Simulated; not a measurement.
## BiSb (model cell, started as rocksalt type): following an unstable mode

Wanted: the energy along a soft mode of BiSb (model cell, started as rocksalt type) and the structure at the end.

Method: DFT PBE, scalar-relativistic, plane waves, PAW.

Report form: the programs' logs are mostly left out.

The structure was built from a prototype and need not be the compound's stable phase.

In doubt: the program warns that the response may not be converged on this k-mesh (step 8), which bears on the force constants and all frequencies.

## 1. Set-up

The structure is cubic, space group Fm-3m (No. 225). Conventional cell: a = 6.396 Å, b = 6.396 Å, c = 6.396 Å, α = 90.00°, β = 90.00°, γ = 90.00°. Bi has 6 Sb at 3.20 Å nearest. Sb has 6 Bi at 3.20 Å nearest. Farther neighbours are not listed.

## 2. Response at finite wavevector

The cell comes from relaxations at this level that are not shown. Stability and thermal properties need the whole zone. Linear response on a 4×4×4 q mesh gives force constants as far as a supercell of that size would.

Input file input.yaml:

```yaml
crystal:
  lattice:
    - [0.0, 3.1979406162, 3.1979406162]
    - [3.1979406162, 0.0, 3.1979406162]
    - [3.1979406162, 3.1979406162, 0.0]
  atoms:
    - { symbol: Bi, position: [0.0, 0.0, 0.0] }
    - { symbol: Sb, position: [0.5, 0.5, 0.5] }
kpoints:
  mp_grid: { grid: [12, 12, 12] }
hamiltonian:
  xc: pbe
scf:
  occupations: { method: methfessel_paxton, width: 0.15 }
output:
  eigenvalues: true
phonons:
  method: dfpt
  qmesh: [4, 4, 4]
  temperatures: { t_max: 1000, t_step: 50 }
  qpath:
    path:
      - [[0.0, 0.0, 0.0], [0.5, 0.0, 0.5], [0.625, 0.25, 0.625]]
      - [[0.375, 0.375, 0.75], [0.0, 0.0, 0.0], [0.5, 0.5, 0.5], [0.5, 0.25, 0.75], [0.5, 0.0, 0.5]]
    npoints: 10
```

Started as:

```console
> dft run input.yaml --threads 4 --pin off --max-ram 7168MiB --backend cpu --events-out ev --progress --plain --runs-dir out
```

Elapsed: 7 min, on 4 threads of Arm Neoverse V2, shared host; peak memory 4 GiB.

Numbers from this step:

```
volume per atom                                         : 32.70 Å³
gap on the k-mesh                                       : 0 eV
sum-rule residual before enforcement                    : 4.50e-5 eV/Å²
lowest frequency on the path                            : -109.3 cm⁻¹
point group                                             : m-3m
highest frequency on the path or at a solved wavevector : 126.2 cm⁻¹
highest optical mode at the zone centre (no LO-TO term) : -109.3 cm⁻¹
lowest optical zone-centre mode                         : -109.3 cm⁻¹
lowest mode on the q mesh (acoustic modes at Γ apart)   : -109.3 cm⁻¹
```

Frequencies (cm⁻¹) solved at each irreducible wavevector; negative means imaginary. Frequencies by wavevector, by row:

| q in reciprocal lattice units | star | mode 1 | mode 2 | mode 3 | mode 4 | mode 5 | mode 6 |
| --- | --- | --- | --- | --- | --- | --- | --- |
| 0 0 0 | 1 | -109.3 | -109.3 | -109.3 | 0 | 0 | 0 |
| 0 0 0.25 | 8 | 45.7 | 45.7 | 58.6 | 96.6 | 96.6 | 110.3 |
| 0 0 -0.5 | 4 | 71.9 | 71.9 | 91.6 | 102.1 | 102.1 | 114.3 |
| 0 0.25 0.25 | 6 | 16.8 | 16.8 | 43.4 | 43.4 | 75.3 | 101.4 |
| 0 0.25 -0.5 | 24 | 48.3 | 50.7 | 58.2 | 85.5 | 88.3 | 101.5 |
| 0 0.25 -0.25 | 12 | 24.8 | 38.4 | 67.6 | 82.3 | 96.5 | 107.3 |
| 0 -0.5 -0.5 | 3 | 17.5 | 17.5 | 29.3 | 63.3 | 69.5 | 69.5 |
| 0.25 -0.5 -0.25 | 6 | 30.5 | 30.5 | 65.5 | 65.5 | 72.1 | 101 |

Interpolated from a 4×4×4 q mesh. Phonon branches along the path, in cm⁻¹:

| point | branch 1 | branch 2 | branch 3 | branch 4 | branch 5 | branch 6 |
| --- | --- | --- | --- | --- | --- | --- |
| Γ | -109 | -109 | -109 | 0 | 0 | 0 |
| halfway | 17 | 17 | 43 | 43 | 75 | 101 |
| X | 18 | 18 | 29 | 63 | 70 | 70 |
| halfway | 28 | 33 | 34 | 63 | 78 | 85 |
| U | 38 | 38 | 49 | 54 | 90 | 106 |
| jump to K | 38 | 38 | 49 | 54 | 90 | 106 |
| halfway | 28 | 59 | 60 | 71 | 105 | 115 |
| Γ | -109 | -109 | -109 | 0 | 0 | 0 |
| halfway | 46 | 46 | 59 | 97 | 97 | 110 |
| L | 72 | 72 | 92 | 102 | 102 | 114 |
| halfway | 48 | 52 | 74 | 85 | 89 | 106 |
| W | 30 | 30 | 66 | 66 | 72 | 101 |
| halfway | 32 | 34 | 44 | 64 | 74 | 95 |
| X | 18 | 18 | 29 | 63 | 70 | 70 |

Symmetry leaves 8 wavevectors to solve. The lowest mode among them, the acoustic zeros apart, lies at Γ and is imaginary, 109.3i cm⁻¹, so the energy falls along it.

## 3. The mode frozen in, largest atomic shift 0 Å

The mode followed lies at Γ with frequency 109.3i cm⁻¹ and is 3-fold degenerate, the softest among the wavevectors solved. At small amplitude the distorted cell has space group no. 160 by a symmetry search on the positions. The undistorted cell that holds it gives the zero of energy on the same k mesh.

input.yaml, the sections that differ from step 2:

```yaml
output:
  forces: true
  stress: true
  eigenvalues: true
# crystal, kpoints, hamiltonian, scf: as in step 2
# phonons: removed
```

The job ended after 1.2 s (4 threads; peak memory 0.4 GiB).

This step gave:

| Property | Result |
| --- | --- |
| pressure | -0.005567 GPa |
| energy from the undistorted cell | 0 meV/atom |

The run ends at a pressure of -0.01 GPa.

## 4. The mode frozen in, largest atomic shift 0.22 Å

The atoms are moved along the unstable eigenvector, the largest shift by 0.22 Å, with the cell fixed.

input.yaml, the sections that differ from step 3:

```yaml
crystal:
  lattice:
    - [0.0, 3.1979406162, 3.1979406162]
    - [3.1979406162, 0.0, 3.1979406162]
    - [3.1979406162, 3.1979406162, 0.0]
  atoms:
    - { symbol: Bi, position: [-0.0347121889, 0.0115707296, 0.0115707296] }
    - { symbol: Sb, position: [0.5595775881, 0.480140804, 0.480140804] }
# kpoints, hamiltonian, scf, output: as in step 3
```

It took 4.5 s on 4 threads; peak memory 0.54 GiB.

This step gave:

```
pressure                         : 1.899 GPa
gap on the k-mesh                : 0.1220 eV
energy from the undistorted cell : -26.98 meV/atom
```

The energy, extrapolated to zero smearing, is -26.98 meV/atom against the undistorted cell.

The run ends at a pressure of 1.90 GPa, with forces up to 0.22 eV/Å.

## 5. Energy along the mode, all amplitudes (two of the runs are shown above)

An imaginary frequency means negative curvature, so the energy should fall and then rise again as anharmonic terms take over.

This step gave:

| Property | Result |
| --- | --- |
| depth at the lowest point sampled | 26.98 meV/atom |
| largest atomic shift at that point | 0.22 Å |

The energy from the parent by largest atomic shift:

| largest atomic shift (Å) | energy from the parent (meV/atom) |
| --- | --- |
| 0.000 | 0 |
| 0.040 | -3.31 |
| 0.080 | -12.3 |
| 0.140 | -26.2 |
| 0.220 | -27.0 |
| 0.320 | 19.2 |

Displacement at unit largest shift by atom:

| atom | x (Å) | y (Å) | z (Å) | size |
| --- | --- | --- | --- | --- |
| Bi1 | 0.336 | -0.336 | -0.336 | 0.582 |
| Sb2 | -0.577 | 0.577 | 0.577 | 0.999 |

The lowest of the steps tried is at 0.22 Å, 27.0 meV/atom below the parent; the bottom of the well need not coincide with a step.

## 6. Relaxation from the frozen mode

Starting from the lowest point found, all atoms and the cell are let go, so that strain and other modes of the same symmetry can join in.

Changes to input.yaml since step 4:

```diff
@@ -18 +18,6 @@
   eigenvalues: true
+relax:
+  adjacent_minimum: "off"
+  f_tol: 0.002
+  max_steps: 120
+  cell: { stress_tol: 0.03 }
```

Run time: 44 s. Hardware: 4 threads; peak memory 0.59 GiB.

Relaxation path:

| step | energy less that of the first step (eV) | largest force component (eV/Å) | pressure (GPa) | volume (Å³) |
| --- | --- | --- | --- | --- |
| 1 | 0.0000 | 0.1286 | 1.90 | 65.41 |
| 2 | -0.0159 | 0.1861 | -1.15 | 68.91 |
| 3 | -0.0304 | 0.0627 | 0.06 | 67.65 |
| 4 | -0.0335 | 0.0172 | 0.31 | 67.73 |
| 5 | -0.0357 | 0.0148 | 0.23 | 68.42 |
| 6 | -0.0360 | 0.0034 | 0.05 | 68.80 |
| 7 | -0.0360 | 0.0002 | 0.00 | 68.89 |
| 8* | -0.0367 | 0.0001 | 0.00 | 68.89 |

Relaxation steps marked * repeat the geometry before them on a plane-wave basis chosen anew for their cell, so energy and pressure can jump there.

The run keeps the 6 symmetry operations that it works with, so distortions that break them were not tested.

| conventional cell, symmetrised | before | after | change |
| --- | --- | --- | --- |
| a (Å) | 4.523 | 4.486 | -0.8 % |
| b (Å) | 4.523 | 4.486 | -0.8 % |
| c (Å) | 11.078 | 11.857 | +7.0 % |
| volume (Å³/atom) | 32.70 | 34.45 | +5.3 % |

The atoms that moved most (Å, as changes of fractional coordinates times the final cell):

| atom | dx | dy | dz | length |
| --- | --- | --- | --- | --- |
| Bi1 | 0.008 | -0.008 | -0.008 | 0.014 |
| Sb2 | -0.008 | 0.008 | 0.008 | 0.014 |

The relaxed structure:

```xyz
2
Lattice="-0.1671 3.3394 3.3394 3.1722 0.0000 3.1722 3.1722 3.1722 0.0000" Properties=species:S:1:pos:R:3 pbc="T T T"
Bi    0.0872   -0.0872   -0.0872
Sb    2.9447    3.3998    3.3998
```

Numbers from this step:

```
pressure          : -0.002175 GPa
volume per atom   : 34.45 Å³
gap on the k-mesh : 0.1200 eV
```

The distorted start has space group R3m; the relaxation ends in R3m.

## 7. The new phase in its own primitive cell

The relaxed structure is symmetrised, reduced to its primitive cell and relaxed tightly, as its phonons need.

input.yaml, the sections that differ from step 6:

```yaml
crystal:
  lattice:
    - [2.2431161515, 1.2950637139, 3.9524859114]
    - [-2.2431161515, 1.2950637139, 3.9524859114]
    - [0.0, -2.5901274278, 3.9524859114]
  atoms:
    - { symbol: Bi, position: [0.01274155, 0.01274155, 0.01274155] }
    - { symbol: Sb, position: [0.4789699836, 0.4789699836, 0.4789699836] }
kpoints:
  mp_grid: { grid: [9, 9, 9] }
relax:
  adjacent_minimum: "off"
  f_tol: 0.001
  max_steps: 60
  cell: { stress_tol: 0.01 }
# hamiltonian, scf, output: as in step 6
```

Wall time 17 s (4 threads); peak memory 0.48 GiB.

The steps of the relaxation:

| step | energy less that of the first step (eV) | largest force component (eV/Å) | pressure (GPa) | volume (Å³) |
| --- | --- | --- | --- | --- |
| 1 | 0.0000 | 0.0056 | -0.02 | 68.89 |
| 2 | 0.0000 | 0.0082 | 0.02 | 68.85 |
| 3 | 0.0000 | 0.0024 | 0.00 | 68.86 |
| 4 | 0.0000 | 0.0007 | -0.01 | 68.86 |
| 5 | 0.0000 | 0.0005 | 0.00 | 68.84 |
| 6* | 0.0000 | 0.0005 | 0.00 | 68.84 |

Relaxation steps marked * repeat the geometry before them on a plane-wave basis chosen anew for their cell, so energy and pressure can jump there.

Forces are held to the 6 operations that the run works with; a distortion that breaks them can't arise in this run.

| conventional cell, symmetrised | before | after | change |
| --- | --- | --- | --- |
| a (Å) | 4.486 | 4.488 | +0.0 % |
| b (Å) | 4.486 | 4.488 | +0.0 % |
| c (Å) | 11.857 | 11.840 | -0.2 % |
| volume (Å³/atom) | 34.45 | 34.42 | -0.1 % |

Final coordinates:

```xyz
2
Lattice="2.2439 1.2955 3.9466 -2.2439 1.2955 3.9466 0.0000 -2.5910 3.9466" Properties=species:S:1:pos:R:3 pbc="T T T"
Bi    0.0000    0.0000    0.1506
Sb    0.0000    0.0000    5.6711
```

This step gave:

```yaml
pressure: -0.003408 GPa
volume_per_atom: 34.42 Å³
gap_on_the_k_mesh: 0.3001 eV
direct_gap_on_mesh: 0.5881 eV
```

The largest force component left is 0.52 meV/Å and the pressure is -0.003 GPa, within the tolerances set. The cell now holds 34.42 Å³/atom.

## 8. Modes of the new phase, k-mesh 9×9×9, occupations fixed

A relaxed structure may still be a saddle point, so its zone-centre modes are computed. The response to a homogeneous field gives the Born charges and the dielectric tensor.

Input file input.yaml:

```yaml
crystal:
  lattice:
    - [2.2438962605, 1.2955141101, 3.9465537224]
    - [-2.2438962605, 1.2955141101, 3.9465537224]
    - [0.0, -2.5910282201, 3.9465537224]
  atoms:
    - { symbol: Bi, position: [0.0127205359, 0.0127205359, 0.0127205359] }
    - { symbol: Sb, position: [0.4789909977, 0.4789909977, 0.4789909977] }
kpoints:
  mp_grid: { grid: [9, 9, 9] }
hamiltonian:
  xc: pbe
scf:
  occupations: { method: fixed }
output:
  eigenvalues: true
phonons:
  method: dfpt
  dielectric: true
  rigid_motions: translations
```

It took 1.7 min on 4 threads; peak memory 1.7 GiB; 6.5 min of CPU time.

Numbers from this step:

* sum-rule residual before enforcement: 2.84e-4 eV/Å²
* miss of the charge sum rule: 0.09865 e
* estimated error of the dielectric tensor: 3191
* estimated error of the Born charges: 141.7 e
* point group: 3m
* highest optical mode at the zone centre (no LO-TO term): 124.7 cm⁻¹
* lowest optical zone-centre mode: 91.68 cm⁻¹
* mean high-frequency dielectric constant: 99.30
* largest Born charge (third of the trace): 3.578 e
* mean static dielectric constant: 118.2
* top of the zone-centre spectrum with the field: 124.9 cm⁻¹

Patterns of degenerate modes are one choice out of their space. The modes at Γ (shares of kinetic energy by element, %):

| mode | frequency (cm⁻¹) | symmetry | Bi % | Sb % |
| --- | --- | --- | --- | --- |
| 1 | 0.0 | acoustic | 63 | 37 |
| 2 | 0.0 | acoustic | 63 | 37 |
| 3 | 0.0 | acoustic | 63 | 37 |
| 4 | 91.7 | E | 37 | 63 |
| 5 | 91.7 | E | 37 | 63 |
| 6 | 124.7 | A1 | 37 | 63 |

Displacements in mode 5 (91.7 cm⁻¹), the largest set to 1:
```
Bi1  0.00 -0.58  0.00
Sb2  0.00  1.00  0.00
```

Displacements in mode 6 (124.7 cm⁻¹), the largest set to 1:
```
Bi1  0.00  0.00 -0.58
Sb2  0.00  0.00  1.00
```

High-frequency dielectric tensor, which the program warns is not settled by the k meshes in reach. Tensor:

|  | x | y | z |
| --- | --- | --- | --- |
| x | 114.7 | 0 | 0 |
| y | 0 | 114.7 | 0 |
| z | 0 | 0 | 68.51 |

Static dielectric tensor, which the program warns is not settled by the k meshes in reach. Tensor:

|  | x | y | z |
| --- | --- | --- | --- |
| x | 142.9 | 0 | 0 |
| y | 0 | 142.9 | 0 |
| z | 0 | 0 | 68.75 |

Optical modes at the zone centre, without and with the macroscopic field of the longitudinal modes; each column is sorted by frequency, so a row need not hold one and the same mode. Modes with and without the field, by row:

| rank among optical modes | no field (cm⁻¹) | q along (1, 0, 0) (cm⁻¹) | q along (0, 0, 1) (cm⁻¹) |
| --- | --- | --- | --- |
| 1 | 91.7 | 91.7 | 91.7 |
| 2 | 91.7 | 102.3 | 91.7 |
| 3 | 124.7 | 124.7 | 124.9 |

Born charge (rows field, columns displacement) (e), principal values of the symmetric part by kind of site:

| atom | atoms with these values | low | middle | high | mean |
| --- | --- | --- | --- | --- | --- |
| Bi1 | 1 | 0.64 | 5.05 | 5.05 | 3.58 |
| Sb2 | 1 | -5.05 | -5.05 | -0.64 | -3.58 |

In full for Bi1:

```
5.05 0.00 0.00
0.00 5.05 0.00
0.00 0.00 0.64
```

Transverse modes. Lines of the infrared spectrum (strongest = 100):

| position (cm⁻¹) | label | relative intensity |
| --- | --- | --- |
| 92 | E | 100 |
| 125 | A1 | 0.8 |

Before it was imposed, the acoustic sum rule was missed by 2.8e-4 eV/Å² and the charge sum rule by 0.099 e. The charge miss is large and points to the mesh or the basis. The lowest optical mode is real, 91.7 cm⁻¹.

The log warns of the k mesh: “the force constants stand on the 9×9×9 k-mesh, whose period is 3.44 times the interband length at k = (0.3333, 0.3333, 0.4444), direct gap 0.743 eV, under 14: take them and everything formed from them as unconverged”.

## 9. What came out

- unstable mode of the parent: q = (0, 0, 0), 109i cm⁻¹
- depth at the lowest point sampled: 27.0 meV/atom
- largest atomic shift at that point: 0.22 Å
- space group reached (within 0.01 Å): R3m
- energy gained over the parent (first relaxation, on the mesh of the frozen mode): 45.3 meV/atom
- volume per atom, phase reached: 34.4 Å³
- gap on the k-mesh, phase reached: 0.300 eV
- lowest optical zone-centre mode, phase reached: 91.7 cm⁻¹
- highest optical mode at the zone centre (no LO-TO term), phase reached: 125 cm⁻¹

**Reading.** Along this mode the structure falls into R3m, 45.3 meV/atom below the parent. At the parent's cell the well is 26.98 meV/atom deep on the steps tried, with its lowest point at a shift of 0.22 Å. Relaxing atoms and cell changes the gain by +18.34 meV/atom against the lowest step (energies at zero smearing). The new phase has no imaginary mode at the zone centre of its cell; other wavevectors were not checked. Of the 3 patterns followed to their end from this parent, this one reaches the lowest energy. Each path keeps the symmetry of its pattern, so a lower phase may lie along a pattern not tried. With the field response the log warns that the k mesh is coarse for the force constants too, so the frequencies may not be converged. With no gap, or one that is small against the smearing, the frequencies hang on the k mesh and the smearing, most of all near Kohn anomalies. In at least one run the field response is not settled by the k meshes in reach, so its dielectric tensor, Born charges and longitudinal modes are rough. Spin-orbit coupling is left out, which can matter for the heavy elements here. A phonon run warned that its eigensolver left some bands unconverged in a pass. The starting cell was built on a prototype and not taken from a measurement, so the phase need not exist.

[Logs are printed without paths, hosts, clocks, repeated set-up lines and the standing remarks that a program may print on its own settings, such as how far it seeks lower states.]

[Hosts, paths, dates, database ids (printed as entryN), source tags and the programs' standing remarks are cut or masked in the printed files.]
